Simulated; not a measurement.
Sn wire along [110], 17 atoms a period, H-terminated: electronic bands.

Computed with an electronic-structure code: DFT PBE, plane waves, PAW; bands of a perfect wire; PAW set soft_1. Settings: cutoff 420 eV, 1×1×17 k-mesh, Fermi-Dirac occupations, smearing width 0.05 eV, PAW set soft 1. The program's warnings: k point list ram cut and xc potential rough in thin density.

Electronic bands along the path, in eV, zero at the Fermi level; v1 is the highest filled band, c1 the lowest empty one:

```csv
point,v4,v3,v2,v1,c1,c2,c3,c4
Γ,-1.12,-1.00,-0.72,-0.39,0.40,0.61,0.62,0.74
halfway,-1.38,-1.34,-1.31,-1.18,1.33,1.44,1.75,1.77
Z,-1.71,-1.68,-1.60,-1.59,1.13,1.19,1.66,1.68
```

Question: What does this show?

The path shows a direct gap of 0.79 eV (valence top at Γ, conduction bottom at Γ). The 250 valence electrons fill 125 bands exactly, which allows a gap.

Cost of the run (SCF, bands and DOS, PBE, Sn17H12, 29 atoms, k-mesh 1×1×17, cutoff 420 eV): 7.7 min of wall time on 8 threads of Arm Neoverse V1, shared host.

[Logs are printed without paths, hosts, clocks, repeated set-up lines and the standing remarks that a program may print on its own settings, such as how far it seeks lower states.]

[Hosts, paths, dates, database ids (printed as entryN), source tags and the programs' standing remarks are cut or masked in the printed files.]
